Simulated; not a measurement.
**What other settings do to the phonons of Mo2C monolayer**

Which inputs matter for the phonons of Mo2C monolayer, and which break the run?

Method: DFT PBEsol, scalar-relativistic, plane waves, PAW; PAW set soft_1.

## Step 1: The structure

The cell holds 3 atoms: 1 C and 2 Mo. Its edges and angles: a = 2.960 Å, b = 2.960 Å, c = 28.600 Å, α = 90.0°, β = 90.0°, γ = 120.0°. It derives from Mo2C. Vacuum lies along c.

As a file:

```cif
data_structure
_symmetry_space_group_name_H-M 'P 1'
_symmetry_Int_Tables_number 1
_cell_length_a 2.9599
_cell_length_b 2.9599
_cell_length_c 28.6000
_cell_angle_alpha 90.000
_cell_angle_beta 90.000
_cell_angle_gamma 120.000
_cell_volume 217.00
loop_
_atom_site_label
_atom_site_type_symbol
_atom_site_fract_x
_atom_site_fract_y
_atom_site_fract_z
_atom_site_occupancy
C1 C 0.00000 0.00000 0.34965 1
Mo2 Mo 0.33333 0.66667 0.39042 1
Mo3 Mo 0.66667 0.33333 0.30888 1
```

## Step 2: Zone-centre response

The cell comes from relaxations at this level that are not shown. The zone centre comes first: it holds the modes that light can see, as far as symmetry allows. No field response is asked, since the mesh shows no gap.

input.yaml reads:

```yaml
crystal:
  lattice:
    - [2.9598988274, 0.0, 0.0]
    - [-1.4799494137, 2.5633475772, 0.0]
    - [0.0, 0.0, 28.6]
  atoms:
    - { symbol: C, position: [0.0, 0.0, 0.3496503497] }
    - { symbol: Mo, position: [0.3333333333, 0.6666666667, 0.390416411] }
    - { symbol: Mo, position: [0.6666666667, 0.3333333333, 0.3088842884] }
  periodic: [true, true, false]
kpoints:
  mp_grid: { grid: [18, 18, 1] }
hamiltonian:
  xc: pbesol
  pseudopotentials: { kind: paw, paw: { folder: soft_1 }, xc_functional: pbe }
scf:
  occupations: { method: methfessel_paxton, width: 0.2 }
output:
  eigenvalues: true
phonons:
  method: dfpt
```

Run with:

```
dft run input.yaml --threads 8 --pin off --max-ram 16384MiB --backend cpu --events-out ev --progress --plain --runs-dir out
```

Numbers of over 12 decimals in the logs are rounded to 6 here.

Log:

```text
Warning: crystal.symmetry: narrowed to the stabiliser of the run's FFT grids — unitary ops 12 → 6. A phonons.method: dfpt run fills in the rows of the dynamical matrix that it does not solve by its symmetry operations, which is exact only for operations that map its FFT grids onto themselves: filled in by any other, the frequencies could depend on the order in which like atoms are typed, or, by more than the grids' own error, on where the crystal sits among the grids' points. Excluded: 6 operations. The run can therefore solve more perturbations, solve them on more k-points, or both, and cost more. [rest of the remark cut]
Engine: dft, aarch64-unknown-linux-gnu
Pseudopotentials: kind: paw
Pseudopotential: C, paw, valence charge 4, recommended cutoff 420 eV (normal), soft_1/C.paw
Pseudopotential: Mo, paw, valence charge 14, recommended cutoff 420 eV (normal), soft_1/Mo.paw
Functional definition: PBEsol
  exchange = pbesol_x
  correlation = pbesol_c
Crystal: 3 atoms, lattice volume = 216.995 Å³
Basis set: ecut = 420 eV, 4163 PW (Γ), exchange–correlation on 40×40×384 points (8 copies of the dense FFT grid, shifted against one another)
Bands: 20, of which v1, the nominal top of the filled ones, is band 16 counted from 1 (15 counted from 0)
Symmetry: 12 space group operations
k-points: 91 of 324 (irreducible under 2 space group operations, time reversal used)
Non-local potential: C, projectors of the file, l = 0: 2, l = 1: 2, l = 2: 1
Non-local potential: Mo, projectors of the file, l = 0: 3, l = 1: 2, l = 2: 2, l = 3: 1
PAW form: soft (Blöchl's): semilocal exchange-correlation on the pseudo side does not see the compensation charge
PAW frozen core: C, regenerated for the run's functional, and the local potential with it (the file was generated under x = pbe(κ = 0.804, μ = 0.219515), c = pbe(β = 0.066725))
PAW frozen core: Mo, regenerated for the run's functional, and the local potential with it (the file was generated under x = pbe(κ = 0.804, μ = 0.219515), c = pbe(β = 0.066725))
PAW one-centre angular grid: C, 110 points (default); XC on 64 Gauss nodes
PAW one-centre angular grid: Mo, 590 points (default); XC on 64 Gauss nodes
Initial density: superposition of atomic densities (neutral atoms: chi_scale 0, normalization atom)
Initial wavefunctions: pseudopotential atomic-orbital guess
Functional: x = pbesol(κ = 0.804, μ = 0.123457), c = pbesol(β = 0.046)
SCF iter   1: F=—  HF=-10044.225290 eV  |F-HF|=—  |Δ(HF+E_count)|=         —  Δρ=7.20e-2  dr2=2.20e1  ethr=3.10e-3  ⟨swp⟩=11.9  Hψ=33381  notcnv=0
automatic band count: the SCF goes on with 24 bands, as 20 were too few: they end inside the smearing window of the response
preconditioner: auto → LDOS  [metal: Δε(μ)=0.042 eV  Ē_g=9.261 eV  σ=0.200 eV  W_gap=0.18  n_scr=18 (ndim 8)  ℏωp=10.1 eV  f_vac=0.747  D(μ)=2.93/eV (n_scr^D=14)  β→1.0]
SCF iter   2: F=—  HF=-10040.235204 eV  |F-HF|=—  |Δ(HF+E_count)|=    3.99e0  S|Δr|=    0.00e0  Δρ=3.72e-2  dr2=5.45e0  ethr=3.10e-3  ⟨swp⟩=5.5  Hψ=7586  notcnv=0  defer=235
SCF iter   3: F=—  HF=-10039.196808 eV  |F-HF|=—  |Δ(HF+E_count)|=    1.04e0  S|Δr|=    0.00e0  Δρ=8.07e-3  dr2=2.67e-1  ethr=3.10e-3  ⟨swp⟩=5.2  Hψ=7626  notcnv=0  defer=208
SCF iter   4: F=—  HF=-10039.125970 eV  |F-HF|=—  |Δ(HF+E_count)|=   7.08e-2  S|Δr|=    0.00e0  Δρ=1.97e-3  dr2=8.73e-3  ethr=8.35e-4  ⟨swp⟩=3.4  Hψ=5190  notcnv=0  defer=219
SCF iter   5: F=—  HF=-10039.127791 eV  |F-HF|=—  |Δ(HF+E_count)|=   1.82e-3  S|Δr|=    0.00e0  Δρ=5.39e-4  dr2=5.43e-4  ethr=2.73e-5  ⟨swp⟩=4.0  Hψ=4824  notcnv=0  defer=219
SCF iter   6: F=—  HF=-10039.127860 eV  |F-HF|=—  |Δ(HF+E_count)|=   6.88e-5  S|Δr|=    0.00e0  Δρ=1.55e-4  dr2=5.04e-5  ethr=1.70e-6  ⟨swp⟩=3.8  Hψ=4439  notcnv=0  defer=219
SCF iter   7: F=—  HF=-10039.127897 eV  |F-HF|=—  |Δ(HF+E_count)|=   3.63e-5  S|Δr|=    0.00e0  Δρ=4.33e-5  dr2=6.23e-6  ethr=1.57e-7  ⟨swp⟩=4.0  Hψ=4530  notcnv=0  defer=219
SCF iter   8: F=—  HF=-10039.127901 eV  |F-HF|=—  |Δ(HF+E_count)|=   4.69e-6  S|Δr|=    0.00e0  Δρ=1.24e-5  dr2=5.26e-7  ethr=1.95e-8  ⟨swp⟩=3.8  Hψ=4047  notcnv=0  defer=219
SCF iter   9: F=—  HF=-10039.128035 eV  |F-HF|=—  |Δ(HF+E_count)|=   1.34e-4  S|Δr|=    0.00e0  Δρ=3.36e-6  dr2=3.21e-8  ethr=1.64e-9  ⟨swp⟩=3.9  Hψ=4870  notcnv=0  defer=219
SCF iter  10: F=—  HF=-10039.128035 eV  |F-HF|=—  |Δ(HF+E_count)|=   1.72e-8  S|Δr|=    0.00e0  Δρ=5.33e-7  dr2=1.44e-9  ethr=1.00e-10  ⟨swp⟩=3.6  Hψ=4692  notcnv=0  defer=219
SCF iter  11: F=—  HF=-10039.128035 eV  |F-HF|=—  |Δ(HF+E_count)|=   3.47e-9  S|Δr|=    0.00e0  Δρ=1.43e-7  dr2=5.31e-11  ethr=4.50e-12  ⟨swp⟩=3.9  Hψ=4214  notcnv=0  defer=219
SCF iter  12: F=-10039.128035 eV  HF=-10039.128035 eV  |F-HF|=4.55e-11  |Δ(HF+E_count)|=  5.95e-10  S|Δr|=    0.00e0  Δρ=5.07e-8  dr2=5.00e-12  ethr=1.00e-12  ⟨swp⟩=25.8  Hψ=22204  notcnv=0
SCF 1 converged in 12 iterations: F = -10039.128035 eV  dr2 = 5.00e-12
  greatest PAW one-centre occupation: 0.999 electrons in one spin orbital (limit 2), on the Mo atom at site 2 (counted from 0), in its partial waves of l = 0
DFPT response loops at Γ: preconditioner auto → none (partly filled bands, converged f_vac=0.755); β = 0.50; Broyden in place of MSR1
SCF converged after 12 iterations
Stability not checked: this state was not tested for a lower state beside it, because cold or Methfessel-Paxton smearing, or corrected tetrahedra, fill the levels in a way that the test cannot read (fill_not_monotonic; see scf.lower_state_search)
Free energy (F): -10039.128035 eV
Harris-Foulkes:  -10039.128035 eV  (|F-HF|=4.55e-11)
Internal energy: -10039.131505 eV  (E = F + TS)
E sigma→0 (E₀):  -10039.128902 eV
Entropy (-TS):   0.003470 eV (1.157 meV/atom)
Fermi energy:    -4.991431 eV
Step filling:    the computed levels leave a gap of 0.0000 eV = 0.0 smearing widths at the electron count; against every level under it full and every level over it empty, smearing changes F+E_penalty+E_count by +1.862 meV and its σ→0 estimate by +0.995 meV
--- Per-component energies (eV) ---
  E_band       = -900.034130
  E_kinetic    = 931.051363
  E_local      = -72402.866003  (includes V_loc(G=0)·N_el)
  E_nonlocal   = 325.164545
  E_hartree    = 35535.150170
  E_xc         = -395.705218
  E_vxc        = -494.321749  (∫ρ·V_xc dr)
  E_paw        = -6404.711668  (= ΣΔE_a)
  E_vpaw       = -329.362713  (= ΣTr[D̂ρ^β])
  E_aug_tail   = 0.000125  (compensation charges beyond the density's cutoff)
  E_ewald      = 32372.345480
  E_core_change = 0.439700  (= ΣΔE_core)
  E_smearing   = 0.003470  (= −TS)
  E_closure    = -0.000000  (closes the sum)
  Σ components = -10039.128035   (vs F -10039.128035, Δ=0.00e0)
--- Band table (eV; the first three rows and the last of 91) ---
  k-point 0: bands = [... 12 lower, -7.1662, -6.3893, -6.3893, -5.7051, -5.6412, -4.7848, -4.7848, -3.6857, ... 4 higher]
  k-point 1: bands = [... 12 lower, -7.1479, -6.5604, -6.3183, -5.7579, -5.5887, -4.8283, -4.8046, -3.6144, ... 4 higher]
  k-point 2: bands = [... 12 lower, -7.1634, -6.8554, -6.1143, -6.0345, -5.4768, -4.8820, -4.7041, -3.4627, ... 4 higher]
  k-point 90: bands = [... 12 lower, -7.7226, -6.9675, -6.2771, -5.2363, -4.1543, -3.2544, -2.4440, -2.2919, ... 4 higher]
  ° read free of the cell's end (the report's vacuum.weakly_bound_levels)
--- Phonons (Γ-DFPT): 6 representative perturbations + reference, on 91 of 324 k-points (Σ response iterations 33) ---
  ASR residual: 9.761e-5 → 0.000e0 eV/Å²; symmetrization residual: 8.788e-6 eV/Å²
  The last average, over the group as it would stand without the narrowing to the FFT grids, took up to 8.921e-7 eV/Å² of the zone centre's force constants
  ASR residual per site (eV/Å²): 9.76e-5 4.81e-5 4.81e-5
  Γ frequencies (cm⁻¹): 0.00 0.00 0.00 164.98 164.98 223.00 648.05 648.05 669.66
  non-analytic LO–TO correction: not included (Born effective charges unavailable; polar crystals: no LO–TO splitting at Γ)
```

Run time: 42 s. Hardware: 8 threads of Arm Neoverse V2, shared host; peak memory 1.6 GiB; 5.1 min of CPU time.

In the SCF lines HF is the Harris–Foulkes energy and dr2 the Hartree energy of the density residual, in eV; the loop may stop once dr2 is under the threshold and the program's other checks hold. Hψ counts applications of the Hamiltonian.

Numbers from this step:

- gap on the k-mesh: 0 eV
- sum-rule residual before enforcement: 9.76e-5 eV/Å²
- point group: -3m
- area per atom: 2.529 Å²
- highest optical mode at the zone centre (no LO-TO term): 669.7 cm⁻¹
- lowest optical zone-centre mode: 165.0 cm⁻¹

Patterns of degenerate modes are one choice out of their space. The modes at Γ (shares of kinetic energy by element, %):

```csv
mode,frequency (cm⁻¹),symmetry,C %,Mo %
1,0.0,acoustic,6,94
2,0.0,acoustic,6,94
3,0.0,acoustic,6,94
4,165.0,Eg,0,100
5,165.0,Eg,0,100
6,223.0,A1g,0,100
7,648.0,Eu,94,6
8,648.0,Eu,94,6
9,669.7,A2u,94,6
```

Displacements in mode 4 (165.0 cm⁻¹), the largest set to 1:
```
C1   0.00  0.00  0.00
Mo2 -1.00  0.00  0.00
Mo3  1.00  0.00  0.00
```

Displacements in mode 9 (669.7 cm⁻¹), the largest set to 1:
```
C1   0.00  0.00  1.00
Mo2  0.00  0.00 -0.06
Mo3  0.00  0.00 -0.06
```

Before it was imposed, the acoustic sum rule was missed by 9.8e-5 eV/Å². Small misses are needed for a sound result but don't prove that mesh and cutoff are converged. The lowest optical mode is real, 165 cm⁻¹.

## Step 3: Phonons on a q mesh

Stability and thermal properties need the whole zone. Linear response on a 6×6×1 q mesh gives force constants as far as a supercell of that size would.

input.yaml: that of step 2 with these lines changed.

```diff
@@ -21 +21,10 @@
   method: dfpt
+  qmesh: [6, 6, 1]
+  temperatures: { t_max: 1000, t_step: 50 }
+  qpath:
+    path:
+      - [0.0, 0.0, 0.0]
+      - [0.5, 0.0, 0.0]
+      - [0.33333333, 0.33333333, 0.0]
+      - [0.0, 0.0, 0.0]
+    npoints: 10
```

Log:

```text
[...]
Crystal: 3 atoms, lattice volume = 216.995 Å³
Basis set: ecut = 420 eV, 4163 PW (Γ), exchange–correlation on 40×40×384 points (8 copies of the dense FFT grid, shifted against one another)
Bands: 20, of which v1, the nominal top of the filled ones, is band 16 counted from 1 (15 counted from 0)
Symmetry: 12 space group operations
k-points: 37 of 324 (irreducible under 6 space group operations, time reversal used)
[...]
SCF iter   1: F=—  HF=-10044.225416 eV  |F-HF|=—  |Δ(HF+E_count)|=         —  Δρ=7.21e-2  dr2=2.21e1  ethr=3.10e-3  ⟨swp⟩=11.8  Hψ=13583  notcnv=0
[...]
SCF iter  12: F=-10039.128035 eV  HF=-10039.128035 eV  |F-HF|=5.82e-11  |Δ(HF+E_count)|=  6.42e-10  S|Δr|=    0.00e0  Δρ=3.83e-8  dr2=3.39e-12  ethr=1.00e-12  ⟨swp⟩=25.5  Hψ=8882  notcnv=0
SCF 1 converged in 12 iterations: F = -10039.128035 eV  dr2 = 3.39e-12
[...]
phonons: the bands overlap, so this run is a metal and interpolates without the dipole-dipole term. If the crystal is really an insulator or semiconductor, its LO-TO splitting is missing
NSCF: frozen V_eff on 37 k-points
[...]
DFPT response loops at q = (0, 0, 0) (fractional): preconditioner auto → none (partly filled bands, converged f_vac=0.755); β = 0.50; Broyden in place of MSR1
[...]
SCF converged after 12 iterations
[...]
Free energy (F): -10039.128035 eV
[...]
Internal energy: -10039.131505 eV  (E = F + TS)
E sigma→0 (E₀):  -10039.128902 eV
Entropy (-TS):   0.003470 eV (1.157 meV/atom)
Fermi energy:    -4.991430 eV
[...]
--- Band table (eV; the first three rows and the last of 37) ---
  k-point 0: bands = [... 12 lower, -7.1661, -6.3893, -6.3893, -5.7051, -5.6412, -4.7848, -4.7848, -3.6857, ... 4 higher]
  k-point 1: bands = [... 12 lower, -7.1479, -6.5604, -6.3183, -5.7579, -5.5887, -4.8283, -4.8046, -3.6144, ... 4 higher]
  k-point 2: bands = [... 12 lower, -7.1634, -6.8554, -6.1143, -6.0345, -5.4768, -4.8820, -4.7041, -3.4627, ... 4 higher]
  k-point 36: bands = [... 12 lower, -6.8850, -6.7271, -6.7271, -5.4396, -3.7846, -3.7846, -2.1801, -2.1801, ... 4 higher]
  ° read free of the cell's end (the report's vacuum.weakly_bound_levels)
--- Phonons (Γ-DFPT): 6 representative perturbations + reference (Σ response iterations 30) ---
  ASR residual: 8.999e-5 → 0.000e0 eV/Å²; symmetrization residual: 1.745e-6 eV/Å²
[...]
ASR residual per site (eV/Å²): 9.00e-5 4.07e-5 4.17e-5
  Γ frequencies (cm⁻¹): 0.00 0.00 0.00 164.98 164.98 223.00 648.06 648.06 669.66
--- Phonons (arbitrary-q DFPT): 7 irreducible q on the 6×6×1 mesh ---
  q = [0.0000, 0.0000, 0.0000] (star 1, of the zone-centre solve; hermiticity 1.87e-7, symmetrization 2.18e-13, taken by the last average 5.28e-8): -0.00 -0.00 0.00 164.98 164.98 223.00 648.06 648.06 669.66
  q = [0.0000, 0.1667, 0.0000] (star 6, 9 solved perturbations on 171 of 324 k-point pairs; hermiticity 3.42e-7, symmetrization 6.01e-9, taken by the last average 5.90e-8): 37.47 88.25 92.91 167.85 173.53 238.73 609.64 633.54 650.11
[...]
q = [0.1667, 0.1667, 0.0000] (star 6, 6 solved perturbations in 1485 linear systems a pass and spin channel, the states on 324 of 324 k-point pairs; hermiticity 3.18e-7, symmetrization 2.18e-10, taken by the last average 5.28e-8): 83.49 103.68 129.33 176.06 179.98 244.43 576.09 633.62 644.76
[...]
sum rule: each row above includes the acoustic sum rule's correction from the zone centre's row sums; it moved no ω² by more than (1.43 cm⁻¹)²
  mesh force constants: q→R imaginary residual 3.43e-18; ASR residual 8.999e-5 → 0.000e0 eV/Å²; symmetrization residual 1.776e-14 eV/Å²
  interpolated dispersion: 31 rows × 9 modes
  density of states and harmonic sums: on the 24×24×1 q-mesh, interpolated from the force constants of a 6×6×1 supercell (no non-analytic term)
  largest difference from the sums on the solved wave vectors: F 1.46e-2 eV, S 1.86e-5 and C_V 4.04e-6 eV/K
  zero-point energy: 0.179679 eV/cell   skipped modes (ω ≤ 0): 6, of them read as no rigid motion or as one in doubt: 3 (3.125e-2 modes/cell left out, lowest -11.58 cm⁻¹)   left out of the sums: 4.05e-3 of the cell's modes: C_V's classical limit lies that fraction below 3 k_B per atom; for a crystal, a wire or a layer, F and S can be off by more, and a phonons.interpolated_qmesh denser along its periods is the remedy for the sampling
```

Run time: 9.4 min. Hardware: 8 threads; peak memory 3.3 GiB; 73 min of CPU time.

This step gave:

* sum-rule residual before enforcement: 9.00e-5 eV/Å²
* lowest frequency on the path: -11.13 cm⁻¹
* highest frequency on the path or at a solved wavevector: 701.5 cm⁻¹
* lowest mode on the q mesh (acoustic modes at Γ apart): 37.47 cm⁻¹

Frequencies (cm⁻¹) solved at each irreducible wavevector; negative means imaginary. Frequencies by wavevector, by row:

| q in reciprocal lattice units | star | mode 1 | mode 2 | mode 3 | mode 4 | mode 5 | mode 6 | mode 7 | mode 8 | mode 9 |
| --- | --- | --- | --- | --- | --- | --- | --- | --- | --- | --- |
| 0 0 0 | 1 | 0 | 0 | 0 | 165 | 165 | 223 | 648.1 | 648.1 | 669.7 |
| 0 0.1667 0 | 6 | 37.5 | 88.2 | 92.9 | 167.8 | 173.5 | 238.7 | 609.6 | 633.5 | 650.1 |
| 0 0.3333 0 | 6 | 111 | 124.6 | 134.3 | 181.2 | 182.8 | 241.4 | 642.7 | 646.3 | 654.8 |
| 0 -0.5 0 | 3 | 142.4 | 148.2 | 155.1 | 179.7 | 210.1 | 245.3 | 644.2 | 653.9 | 700.8 |
| 0.1667 0.1667 0 | 6 | 83.5 | 103.7 | 129.3 | 176.1 | 180 | 244.4 | 576.1 | 633.6 | 644.8 |
| 0.1667 0.3333 0 | 12 | 138.4 | 155.7 | 165.8 | 180.9 | 213.1 | 238 | 594.7 | 639.9 | 685.6 |
| 0.3333 0.3333 0 | 2 | 148.4 | 177.5 | 177.5 | 204.4 | 204.4 | 215.5 | 639.2 | 643 | 643 |

Symmetry leaves 7 wavevectors to solve. The lowest mode among them, the acoustic zeros apart, lies at q = (0, 0.167, 0) and is real, 37.5 cm⁻¹. Between them the interpolated path dips to 11i cm⁻¹.

## Step 4: Test: three SCF iterations

The change under test: three SCF iterations. The ground state may not be reached. Against the base run the input also has no q mesh.

input.yaml, the sections that differ from step 3:

```yaml
scf:
  occupations: { method: methfessel_paxton, width: 0.2 }
  max_iter: 3
phonons:
  method: dfpt
# crystal, kpoints, hamiltonian, output: as in step 3
```

Log:

```text
Warning: crystal.symmetry: narrowed to the stabiliser of the run's FFT grids — unitary ops 12 → 6. A phonons.method: dfpt run fills in the rows of the dynamical matrix that it does not solve by its symmetry operations, which is exact only for operations that map its FFT grids onto themselves: filled in by any other, the frequencies could depend on the order in which like atoms are typed, or, by more than the grids' own error, on where the crystal sits among the grids' points. Excluded: 6 operations. The run can therefore solve more perturbations, solve them on more k-points, or both, and cost more. [rest of the remark cut]
Engine: dft, aarch64-unknown-linux-gnu
Pseudopotentials: kind: paw
Pseudopotential: C, paw, valence charge 4, recommended cutoff 420 eV (normal), soft_1/C.paw
Pseudopotential: Mo, paw, valence charge 14, recommended cutoff 420 eV (normal), soft_1/Mo.paw
Functional definition: PBEsol
  exchange = pbesol_x
  correlation = pbesol_c
Crystal: 3 atoms, lattice volume = 216.995 Å³
Basis set: ecut = 420 eV, 4163 PW (Γ), exchange–correlation on 40×40×384 points (8 copies of the dense FFT grid, shifted against one another)
Bands: 20, of which v1, the nominal top of the filled ones, is band 16 counted from 1 (15 counted from 0)
Symmetry: 12 space group operations
k-points: 91 of 324 (irreducible under 2 space group operations, time reversal used)
Non-local potential: C, projectors of the file, l = 0: 2, l = 1: 2, l = 2: 1
Non-local potential: Mo, projectors of the file, l = 0: 3, l = 1: 2, l = 2: 2, l = 3: 1
PAW form: soft (Blöchl's): semilocal exchange-correlation on the pseudo side does not see the compensation charge
PAW frozen core: C, regenerated for the run's functional, and the local potential with it (the file was generated under x = pbe(κ = 0.804, μ = 0.219515), c = pbe(β = 0.066725))
PAW frozen core: Mo, regenerated for the run's functional, and the local potential with it (the file was generated under x = pbe(κ = 0.804, μ = 0.219515), c = pbe(β = 0.066725))
PAW one-centre angular grid: C, 110 points (default); XC on 64 Gauss nodes
PAW one-centre angular grid: Mo, 590 points (default); XC on 64 Gauss nodes
Initial density: superposition of atomic densities (neutral atoms: chi_scale 0, normalization atom)
Initial wavefunctions: pseudopotential atomic-orbital guess
Functional: x = pbesol(κ = 0.804, μ = 0.123457), c = pbesol(β = 0.046)
SCF iter   1: F=—  HF=-10044.227032 eV  |F-HF|=—  |Δ(HF+E_count)|=         —  Δρ=7.22e-2  dr2=2.21e1  ethr=3.10e-3  ⟨swp⟩=11.9  Hψ=55727  notcnv=0
automatic band count: the SCF goes on with 24 bands, as 20 were too few: they end inside the smearing window of the response
preconditioner: auto → LDOS  [metal: Δε(μ)=0.042 eV  Ē_g=9.261 eV  σ=0.200 eV  W_gap=0.18  n_scr=18 (ndim 8)  ℏωp=10.1 eV  f_vac=0.747  D(μ)=2.93/eV (n_scr^D=14)  β→1.0]
SCF iter   2: F=—  HF=-10040.266045 eV  |F-HF|=—  |Δ(HF+E_count)|=    3.96e0  S|Δr|=    0.00e0  Δρ=3.78e-2  dr2=5.67e0  ethr=3.10e-3  ⟨swp⟩=12.0  Hψ=31000  notcnv=0
SCF iter   3: F=—  HF=-10039.200195 eV  |F-HF|=—  |Δ(HF+E_count)|=    1.07e0  S|Δr|=    0.00e0  Δρ=8.30e-3  dr2=2.95e-1  ethr=3.10e-3  ⟨swp⟩=14.3  Hψ=28414  notcnv=0
Error: did not converge after 3 iterations: dr2 = 2.95e-1 (threshold 1.00e-11), under the density mixer `msr1`, which `scf.mixing.algorithm: auto` chose by the deck's other keys (type `scf.mixing.algorithm: msr1` to keep it); raise `scf.max_iter`, which need not help a stalled SCF, or adjust the mixing (`scf.mixing`) or, under a smearing, its width (`scf.occupations.width`, in either direction: another width is another result); this SCF holds its density and magnetisation to the symmetry operations that it keeps, and cannot end on a state that breaks one of them: if the state sought breaks one, re-run with `crystal.symmetry.detect: [rest of the remark cut]
```

It took 5 s on 8 threads; peak memory 0.79 GiB.

No converged result was reached; the numbers in the log don't describe the system.

The fault put into the input: too few SCF iterations.

[end of part 1 of 2]

[Logs are printed without paths, hosts, clocks, repeated set-up lines and the standing remarks that a program may print on its own settings, such as how far it seeks lower states.]

[Hosts, paths, dates, database ids (printed as entryN), source tags and the programs' standing remarks are cut or masked in the printed files.]
